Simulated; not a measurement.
# Simulated STM of Co monolayer on Ir(111), started ferromagnetic, part 3 of 3

What would an STM show on Co monolayer on Ir(111), started ferromagnetic at several biases?

Plane-wave DFT, PBE, built-in PAW (the session's first sound run).

So far, work function, upper face (eV): step 2 (relaxation) 4.78.

### 3. Images and spectra (continued)

Level of this step: plane-wave DFT, PBE, built-in PAW; Tersoff-Hamann images.

Band density in the ca plane at fractional y = 0.000, with atoms of Ir and Co within 0.2 Å of it.

Values in units of 1e-2 Å⁻³, 8 rows by 16 columns, each cell a mean:
```
0.1 0.2 0.9 0.4 0.1 0.1 0.1 0.1 1.2 4.0 0.1 0.0 0.0 0.0 0.0 0.0
0.3 0.1 0.2 0.1 0.3 0.2 0.2 0.3 0.1 0.2 0.0 0.0 0.0 0.0 0.0 0.0
0.2 0.1 0.3 0.1 0.2 0.1 0.2 0.2 0.2 0.4 0.1 0.0 0.0 0.0 0.0 0.0
0.0 0.2 1.0 0.5 0.0 0.0 0.0 0.0 1.9 7.5 0.1 0.0 0.0 0.0 0.0 0.0
0.1 0.2 0.9 0.4 0.1 0.1 0.1 0.1 1.2 4.0 0.1 0.0 0.0 0.0 0.0 0.0
0.3 0.1 0.2 0.1 0.3 0.2 0.2 0.3 0.1 0.2 0.0 0.0 0.0 0.0 0.0 0.0
0.2 0.1 0.3 0.1 0.2 0.1 0.2 0.2 0.2 0.4 0.1 0.0 0.0 0.0 0.0 0.0
0.0 0.2 1.0 0.5 0.0 0.0 0.0 0.0 1.9 7.5 0.1 0.0 0.0 0.0 0.0 0.0
```
Columns run along c (16.0 Å, from fractional 0.32 to 0.94 of the cell), rows up along a (5.4 Å). Atoms in or near the plane, at fractional coordinates: Ir at (0.42, 0.00), Ir at (0.42, 0.50), Co at (0.67, 0.00), Co at (0.67, 0.50).

Band density in the ca plane at fractional y = 0.000, with atoms of Ir and Co within 0.2 Å of it.

Ten steps, logarithmic in the rise over the least value, from '0' (0.0 Å⁻³) to '9' (1.3 Å⁻³), each cell a mean:
```
00001344431000000000001478631000000000000000
21101233320011110012111233321000000000000000
33210011100123211123210111110000000000000000
33310001000233211123321011110000000000000000
22210122210122210122211122211000000000000000
11001344421011100011101356421000000000000000
00001344421000000000001489731000000000000000
00001344431000000000001478631000000000000000
21101233320011110012111233321000000000000000
33210011100123211123210111110000000000000000
33310001000233211123321011110000000000000000
22210122210122210122211122211000000000000000
11001344421011100011101356421000000000000000
00001344421000000000001489731000000000000000
```
Columns run along c (16.0 Å, from fractional 0.32 to 0.94 of the cell), rows up along a (5.4 Å). Atoms in or near the plane, at fractional coordinates: Ir at (0.42, 0.00), Ir at (0.42, 0.50), Co at (0.67, 0.00), Co at (0.67, 0.50).

By hand: a state at energy E under a flat barrier decays with κ = 0.512 √(barrier in eV) Å⁻¹. For the window at +0.05 V the mean barrier is 4.76 − (+0.03) = 4.73 eV, so κ = 1.11 Å⁻¹ for states at the zone centre; the fit gives 1.13 Å⁻¹. The two agree.

Over the biases and setpoints the corrugation runs from 9.3e-4 to 0.058 Å.

### 4. A changed input

A run with a changed input: it repeats the earlier run that gave the images with kpoints.mp_grid.grid from [12, 24, 1] to [3, 6, 1]; its output block differs too.

Input file input.yaml:

```yaml
crystal:
  lattice:
    - [5.4305800795, 0.0, 0.0]
    - [1.3576450199, 2.3515101531, 0.0]
    - [0.0, 0.0, 25.7265878986]
  atoms:
    - { symbol: Ir, position: [0.33333333, 0.66666667, 0.3303974874] }
    - { symbol: Ir, position: [0.83333333, 0.66666667, 0.3303974874] }
    - { symbol: Ir, position: [0.0, 0.0, 0.4165738992] }
    - { symbol: Ir, position: [0.5, 0.0, 0.4165738992] }
    - { symbol: Ir, position: [0.1666666638, 0.3333333362, 0.5030914125] }
    - { symbol: Ir, position: [0.6666666638, 0.3333333362, 0.5030914125] }
    - { symbol: Ir, position: [0.3333333393, 0.6666666607, 0.5912874553] }
    - { symbol: Ir, position: [0.8333333393, 0.6666666607, 0.5912874553] }
    - { symbol: Co, position: [1.02e-08, -1.02e-08, 0.6700324483], spin: 3.0 }
    - { symbol: Co, position: [0.5000000102, -1.02e-08, 0.6700324483], spin: 3.0 }
magnetization:
  spin_polarized: true
kpoints:
  mp_grid: { grid: [3, 6, 1] }
hamiltonian:
  xc: pbe
scf:
  occupations: { method: fermi_dirac, width: 0.05 }
  convergence: { dr2_threshold: 1.0e-09 }
  n_extra_bands: 22
efield:
  axis: 3
  dipole_correction: true
  ramp_position: 0.97
  ramp_width: 0.06
output:
  band_densities: [{ e_range: [-0.4, 0] }, { e_range: [0, 0.4] }]
  write_potential: true
  write_density: true
  volumetric_format: npy
```

On the command line:

```bash
$ dft run input.yaml --threads 4 --pin off --max-ram 6144MiB --backend cpu --events-out ev --progress --plain --runs-dir out
```

Numbers of over 12 decimals in the logs are rounded to 6 here.

Output:

```text
[...]
Crystal: 10 atoms, lattice volume = 328.530 Å³
Basis set: ecut = 420 eV, 6423 PW (Γ)
Bands: 107, of which v1, the nominal top of the filled ones, is band 85 counted from 1 (84 counted from 0)
Symmetry: 4 space group operations
k-points: 8 of 18 (time reversal used)
[...]
Starting moments: Σ|m| = 6 μB on 2 of 10 sites
[...]
SCF iter   1: F=—  HF=-105730.759608 eV  |F-HF|=—  |Δ(HF+E_count)|=         —  Δρ=2.67e-2 (↑2.67e-2 ↓1.98e-2)  dr2=1.27e1  dr2_m=8.57e-1  M=4.855 μB ∫|m|=5.326 μB  β_m=1.00  ethr=3.10e-3  p=0.000 e·Å  D=5.76e-7 V/Å  ΔV_dip=-0.00 eV  dr2_dipole=9.03e-1  V_vac-E_F(+/−)=6.67/6.67 eV  ⟨swp⟩=7.7  Hψ=7557  notcnv=0  defer=19
[...]
SCF iter  19: F=-105730.525393 eV  HF=-105730.525393 eV  |F-HF|=1.08e-9  |Δ(HF+E_count)|=  4.51e-10  Δρ=1.91e-7 (↑5.75e-8 ↓1.91e-7)  dr2=7.51e-10  dr2_m=4.07e-11  M=3.198 μB ∫|m|=4.981 μB  ethr=1.00e-12  p=0.051 e·Å  D=2.80e-2 V/Å  ΔV_dip=-0.72 eV  dr2_dipole=3.44e-10  V_vac-E_F(+/−)=4.70/5.42 eV  ⟨swp⟩=11.5  Hψ=6773  notcnv=0
SCF 1 converged in 19 iterations: F = -105730.525393 eV  dr2 = 7.51e-10
[...]
SCF converged after 19 iterations
Magnetization: 3.1980 μB (86.5990 up, 83.4010 down)
Absolute magnetization: 4.9822 μB (∫|ρ↑−ρ↓|, with the PAW one-centre terms)
[...]
Per-site moments (μB) at R_I (Å): [(-0.073196, 1.120057), (-0.073196, 1.120057), (-0.064760, 1.120057), (-0.064760, 1.120057), (-0.161530, 1.120057), (-0.161530, 1.120057), (0.217090, 1.056647), (0.217090, 1.056647), (1.782650, 1.056647), (1.782650, 1.056647)]
Free energy (F): -105730.525393 eV
[...]
Internal energy: -105730.371098 eV  (E = F + TS)
E sigma→0 (E₀):  -105730.448245 eV
Entropy (-TS):   -0.154295 eV (-15.429 meV/atom)
Fermi energy:    7.165015 eV
Dipole field:    D = 0.028027 V/Å  (p = 0.050885 e·Å, saw-weighted, corrected)
Work function:   Φ+ = 4.6970 eV   Φ− = 5.4180 eV
[...]
--- Band table (eV; the first three rows and the last of 16) ---
  k-point 0 ↑: bands = [... 81 lower, 6.4150, 6.4203, 6.7301, 6.7327, 7.1894, 7.1894, 7.2621, 7.3714, ... 18 higher]
  k-point 1 ↑: bands = [... 81 lower, 5.9015, 6.0315, 6.1922, 6.4946, 6.5219, 6.5842, 6.6998, 7.2146, ... 18 higher]
  k-point 2 ↑: bands = [... 81 lower, 6.5803, 6.5842, 6.6998, 6.9608, 7.1893, 7.2624, 7.2665, 7.5199, ... 18 higher]
  k-point 7 ↓: bands = [... 81 lower, 6.4623, 6.9203, 6.9203, 7.1740, 7.1740, 7.2961, 7.2961, 7.3860, ... 18 higher]
--- Band densities, each state counted as filled ---
  window                                       electrons  max residual (eV)  cut levels
  e_range: [-0.4, 0]                 1.111111 + 3.222222             4.9e-6           0
  e_range: [0, 0.4]                  3.111111 + 3.000000             1.2e-5           0
```

Wall time 31 s (4 threads of Arm Neoverse V2, shared host); peak memory 1.3 GiB; 2 min of CPU time.

```
                                                   quantity  this run  earlier run  difference
                             work function, upper face (eV)     4.697        4.757      -0.060
                             work function, lower face (eV)     5.418        5.494      -0.076
                              dipole along the normal (e·Å)   0.05089      0.05200     -0.0011
                                          total moment (μB)     3.198        3.786       -0.59
                             decay constant at -0.4 V (Å⁻¹)     1.122        1.116      0.0060
               corrugation at -0.4 V, setpoint from 3 Å (Å)   0.02151      0.01284      0.0087
corrugation at -0.4 V, setpoint from 3 Å, polarised tip (Å)   0.02282      0.01754      0.0053
                             decay constant at +0.4 V (Å⁻¹)     1.057        1.106      -0.048
               corrugation at +0.4 V, setpoint from 3 Å (Å)   0.04545      0.04201      0.0034
```

What moves beyond 0.01 in its unit (for the dipole 0.5 % and 5e-5 e·Å, for corrugations under 0.1 Å a tenth of their size): total moment (-0.588 μB), work function, lower face (-0.0755 eV), work function, upper face (-0.0597 eV), decay constant at +0.4 V (-0.0484 Å⁻¹) and dipole along the normal (-0.00112 e·Å), among others.

The change shows in the results, which are not taken further.

### 5. A changed input

Another changed input: it repeats the earlier run that gave the images with scf.mixing.preconditioner to kerker_dos and kpoints.mp_grid.grid from [12, 24, 1] to [15, 30, 1]; its output block differs too.

input.yaml: that of step 4 with these lines changed.

```diff
@@ -19,3 +19,3 @@
 kpoints:
-  mp_grid: { grid: [3, 6, 1] }
+  mp_grid: { grid: [15, 30, 1] }
 hamiltonian:
@@ -26,2 +26,3 @@
   n_extra_bands: 22
+  mixing: { preconditioner: kerker_dos }
 efield:
```

Output:

```text
scf.n_extra_bands = 22 over 85 filled bands (N_el = 170.0): the run solves 107 bands
Engine: dft, aarch64-unknown-linux-gnu
Pseudopotentials: kind: paw
Pseudopotential: Ir, paw, valence charge 17, recommended cutoff 420 eV (normal), Ir.paw
Pseudopotential: Co, paw, valence charge 17, recommended cutoff 420 eV (normal), Co.paw
Functional definition: PBE
  parameter kappa = 0.804
  parameter beta = 0.066725
  exchange = pbe_x(kappa = kappa, mu = beta*pi^2/3)
  correlation = pbe_c(beta = beta)
Crystal: 10 atoms, lattice volume = 328.530 Å³
Basis set: ecut = 420 eV, 6423 PW (Γ)
Bands: 107, of which v1, the nominal top of the filled ones, is band 85 counted from 1 (84 counted from 0)
Symmetry: 4 space group operations
k-points: 128 of 450 (time reversal used)
Non-local potential: Ir, projectors of the file, l = 0: 3, l = 1: 2, l = 2: 2, l = 3: 1
Non-local potential: Co, projectors of the file, l = 0: 3, l = 1: 2, l = 2: 3, l = 3: 1
PAW form: soft (Blöchl's): semilocal exchange-correlation on the pseudo side does not see the compensation charge
PAW one-centre angular grid: Ir, 590 points (default); XC on 64 Gauss nodes
PAW one-centre angular grid: Co, 590 points (default); XC on 64 Gauss nodes
Initial density: superposition of atomic densities (neutral atoms: chi_scale 0, normalization atom)
Starting moments: Σ|m| = 6 μB on 2 of 10 sites
Initial wavefunctions: pseudopotential atomic-orbital guess
Functional: x = pbe(κ = 0.804, μ = 0.219515), c = pbe(β = 0.066725)
spin=Collinear: DOS-adaptive Kerker preconditioning applied to the charge; magnetization (m = ρ↑ − ρ↓) channel mixes plain (no charge-response kernel on spin).
SCF iter   1: F=—  HF=-105730.982257 eV  |F-HF|=—  |Δ(HF+E_count)|=         —  Δρ=2.70e-2 (↑2.70e-2 ↓2.16e-2)  dr2=8.17e0  dr2_m=9.93e-1  M=4.731 μB ∫|m|=5.079 μB  β_m=1.00  ethr=3.10e-3  p=0.000 e·Å  D=5.76e-7 V/Å  ΔV_dip=-0.00 eV  dr2_dipole=3.25e-1  V_vac-E_F(+/−)=6.62/6.62 eV  ⟨swp⟩=7.9  Hψ=121967  notcnv=0  defer=385
Mixer restart at iter 1: flushing history
efield: sawtooth ramp at fractional position 0.9700 (set: `efield.ramp_position`, or a place that a band, a saddle search or an elastic batch's reference lends), width 0.0600; the density the first Hamiltonian is built on has a dipole p = 0.000 e·Å; the dipole correction subtracts the counter field D = 5.76e-7 V/Å, which shifts the + side's vacuum level by -0.00 eV against the − side's; the planar-averaged density in the ramp window peaks in size at 1.0e-5 e/Å³
SCF iter   2: F=—  HF=-105730.600425 eV  |F-HF|=—  |Δ(HF+E_count)|=   3.82e-1  Δρ=1.45e-2 (↑1.19e-2 ↓1.45e-2)  dr2=4.96e0  dr2_m=1.18e-1  M=4.278 μB ∫|m|=4.919 μB  β_m=1.00  ethr=3.10e-3  p=0.000 e·Å  D=9.01e-7 V/Å  ΔV_dip=-0.00 eV  dr2_dipole=5.38e-1  V_vac-E_F(+/−)=6.75/6.75 eV  ⟨swp⟩=2.0  Hψ=33772  notcnv=0  defer=1173  κ⁻¹=1.0e0(r=1)
[...]
SCF iter  94: F=—  HF=-105730.832829 eV  |F-HF|=—  |Δ(HF+E_count)|=   1.53e-5  Δρ=9.36e-5 (↑6.49e-5 ↓9.36e-5)  dr2=1.24e-4  dr2_m=1.80e-6  M=3.841 μB ∫|m|=4.748 μB  β_m=1.00  ethr=9.63e-8  p=0.050 e·Å  D=2.74e-2 V/Å  ΔV_dip=-0.71 eV  dr2_dipole=3.03e-5  V_vac-E_F(+/−)=4.84/5.55 eV  ⟨swp⟩=1.2  Hψ=28287  notcnv=0  defer=1935  κ⁻¹=1.4e-5(r=8)
SCF iter  95: F=—  HF=-105730.832811 eV  |F-HF|=—  |Δ(HF+E_count)|=   1.82e-5  Δρ=4.15e-5 (↑4.15e-5 ↓3.87e-5)  dr2=9.52e-5  dr2_m=1.91e-7  M=3.842 μB ∫|m|=4.749 μB  β_m=1.00  ethr=7.32e-8  p=0.051 e·Å  D=2.83e-2 V/Å  ΔV_dip=-0.73 eV  dr2_dipole=3.90e-7  V_vac-E_F(+/−)=4.83/5.56 eV  ⟨swp⟩=2.2  Hψ=34649  notcnv=0  defer=1935  κ⁻¹=7.1e-5(r=8)
SCF iter  96: F=—  HF=-105730.832805 eV  |F-HF|=—  |Δ(HF+E_count)|=   5.66e-6  Δρ=3.12e-5 (↑2.47e-5 ↓3.12e-5)  dr2=8.51e-5  dr2_m=8.67e-8  M=3.843 μB ∫|m|=4.750 μB  β_m=1.00  ethr=5.60e-8  p=0.052 e·Å  D=2.84e-2 V/Å  ΔV_dip=-0.73 eV  dr2_dipole=1.10e-5  V_vac-E_F(+/−)=4.82/5.55 eV  ⟨swp⟩=2.1  Hψ=32110  notcnv=0  defer=1935  κ⁻¹=1.9e-4(r=8)
SCF iter  97: F=—  HF=-105730.832810 eV  |F-HF|=—  |Δ(HF+E_count)|=   4.76e-6  Δρ=3.84e-5 (↑2.68e-5 ↓3.84e-5)  dr2=8.00e-5  dr2_m=3.49e-7  M=3.843 μB ∫|m|=4.750 μB  β_m=1.00  ethr=5.01e-8  p=0.051 e·Å  D=2.83e-2 V/Å  ΔV_dip=-0.73 eV  dr2_dipole=1.15e-5  V_vac-E_F(+/−)=4.82/5.55 eV  ⟨swp⟩=1.7  Hψ=30296  notcnv=0  defer=1935  κ⁻¹=1.7e-4(r=8)
SCF iter  98: F=—  HF=-105730.832798 eV  |F-HF|=—  |Δ(HF+E_count)|=   1.22e-5  Δρ=2.87e-5 (↑2.55e-5 ↓2.87e-5)  dr2=6.46e-5  dr2_m=9.81e-8  M=3.843 μB ∫|m|=4.750 μB  β_m=1.00  ethr=4.70e-8  p=0.052 e·Å  D=2.84e-2 V/Å  ΔV_dip=-0.73 eV  dr2_dipole=2.75e-9  V_vac-E_F(+/−)=4.82/5.55 eV  ⟨swp⟩=11.7  Hψ=111980  notcnv=0  κ⁻¹=8.3e-4(r=8)
SCF iter  99: F=—  HF=-105730.832844 eV  |F-HF|=—  |Δ(HF+E_count)|=   4.56e-5  Δρ=5.32e-5 (↑2.89e-5 ↓5.32e-5)  dr2=9.08e-5  dr2_m=8.62e-7  M=3.843 μB ∫|m|=4.750 μB  β_m=1.00  ethr=3.80e-8  p=0.051 e·Å  D=2.80e-2 V/Å  ΔV_dip=-0.72 eV  dr2_dipole=3.52e-5  V_vac-E_F(+/−)=4.81/5.53 eV  ⟨swp⟩=8.5  Hψ=100169  notcnv=0  κ⁻¹=2.4e-4(r=8)
SCF iter 100: F=—  HF=-105730.832862 eV  |F-HF|=—  |Δ(HF+E_count)|=   1.87e-5  Δρ=2.17e-5 (↑1.98e-5 ↓2.17e-5)  dr2=3.77e-5  dr2_m=5.66e-8  M=3.842 μB ∫|m|=4.749 μB  β_m=1.00  ethr=3.80e-8  p=0.050 e·Å  D=2.76e-2 V/Å  ΔV_dip=-0.71 eV  dr2_dipole=7.93e-6  V_vac-E_F(+/−)=4.81/5.52 eV  ⟨swp⟩=8.6  Hψ=87158  notcnv=0  κ⁻¹=5.3e-4(r=8)
WARN: efield: at this solve's end the planar-averaged density reaches 5.14e-5 e/Å³ inside the ramp window [0.9311, 0.0689] (bound 1e-5 e/Å³); by the running means of the window's planes the mean density over a ramp is at most 4.83e-5 e/Å³, which is held to the bound (the quickstart, § The vacuum guard, A window that rings); the window's nearer edge stands 6.72 Å from this solve's nearest atom along the axis. Its work [...]
Error: did not converge after 100 iterations: dr2 = 3.77e-5 (threshold 1.00e-9), under the density mixer `broyden`, which `scf.mixing.algorithm: auto` chose by the deck's other keys (type `scf.mixing.algorithm: broyden` to keep it); raise `scf.max_iter`, which need not help a stalled SCF, or adjust the mixing (`scf.mixing`) or, under a smearing, its width (`scf.occupations.width`, in either direction: another width is another result); this SCF holds its density and magnetisation to the symmetry operations that it keeps, and cannot end on a state that breaks one of them: if the state sought breaks one, re-run with `crystal.symmetry.detect: [rest of the remark cut]
```

The job ended after 26 min (4 threads; peak memory 5.1 GiB).

Residual by cycle:

cycle, log10 residual and a bar from the least value:
```
        1        0.9 ##############################
       10       -0.7 #####################
       19       -1.0 ###################
       28       -1.6 ################
       37       -1.7 ###############
       46       -2.3 ############
       55       -2.6 ##########
       64       -3.2 #######
       73       -3.3 ######
       82       -3.4 ######
       91       -3.5 #####
      100       -4.4
```

The run stopped without converging, so none of its numbers is a property of the system.

After 100 cycles the residual stands at 3.8e-5, still falling.

The program's message: “Error: did not converge after 100 iterations: dr2 = 3.77e-5 (threshold 1.00e-9), under the density mixer `broyden`, which `scf.mixing.algorithm: auto` chose by the deck's other keys (type `scf.mixing. …”

### 6. Outcome

```json
{"work function": "4.76 eV", "filled states, sample bias -0.05 V, setpoint the mean density at 3 Å": "corrugation 0.025 Å, highest over Co", "filled states, sample bias -0.05 V, setpoint the mean density at 5 Å": "corrugation 9.3e-4 Å, too flat to name a site", "filled states, sample bias -0.4 V, setpoint the mean density at 3 Å": "corrugation 0.013 Å, highest over Co", "filled states, sample bias -0.4 V, setpoint the mean density at 5 Å": "corrugation 0.0012 Å, too flat to name a site", "filled states, sample bias -1.2 V, setpoint the mean density at 3 Å": "corrugation 0.015 Å, highest over Ir", "filled states, sample bias -1.2 V, setpoint the mean density at 5 Å": "corrugation 0.0031 Å, too flat to name a site", "empty states, sample bias +0.05 V, setpoint the mean density at 3 Å": "corrugation 0.030 Å, highest over Co", "empty states, sample bias +0.05 V, setpoint the mean density at 5 Å": "corrugation 9.3e-4 Å, too flat to name a site", "empty states, sample bias +0.4 V, setpoint the mean density at 3 Å": "corrugation 0.042 Å, highest over Co", "empty states, sample bias +0.4 V, setpoint the mean density at 5 Å": "corrugation 0.0016 Å, too flat to name a site", "empty states, sample bias +1.2 V, setpoint the mean density at 3 Å": "corrugation 0.058 Å, highest over Co", "empty states, sample bias +1.2 V, setpoint the mean density at 5 Å": "corrugation 0.0029 Å, too flat to name a site"}
```

**Reading.** The bright spots lie over Co or, by bias and height, over Ir in the filled states and over Co in the empty states, with corrugations from 9.3e-4 to 0.058 Å. Between 3 and 5 Å the density falls as exp(−2κz) with κ from 1.08 to 1.17 Å⁻¹, so the current drops by a factor of 8.7 to 10 per ångström. Windows of 0.1 eV or less hold few states of the mesh, so their images are sensitive to sampling. The Tersoff-Hamann model takes an s-wave tip and leaves out forces between tip and sample. The in-plane cell was held at the value typed in, not relaxed. The magnetic order is the one reached from the typed start; other orders were not compared. Spin-orbit coupling is left out, which matters for the bands of elements this heavy.

[Logs are printed without paths, hosts, clocks, repeated set-up lines and the standing remarks that a program may print on its own settings, such as how far it seeks lower states.]

[Hosts, paths, dates, database ids (printed as entryN), source tags and the programs' standing remarks are cut or masked in the printed files.]
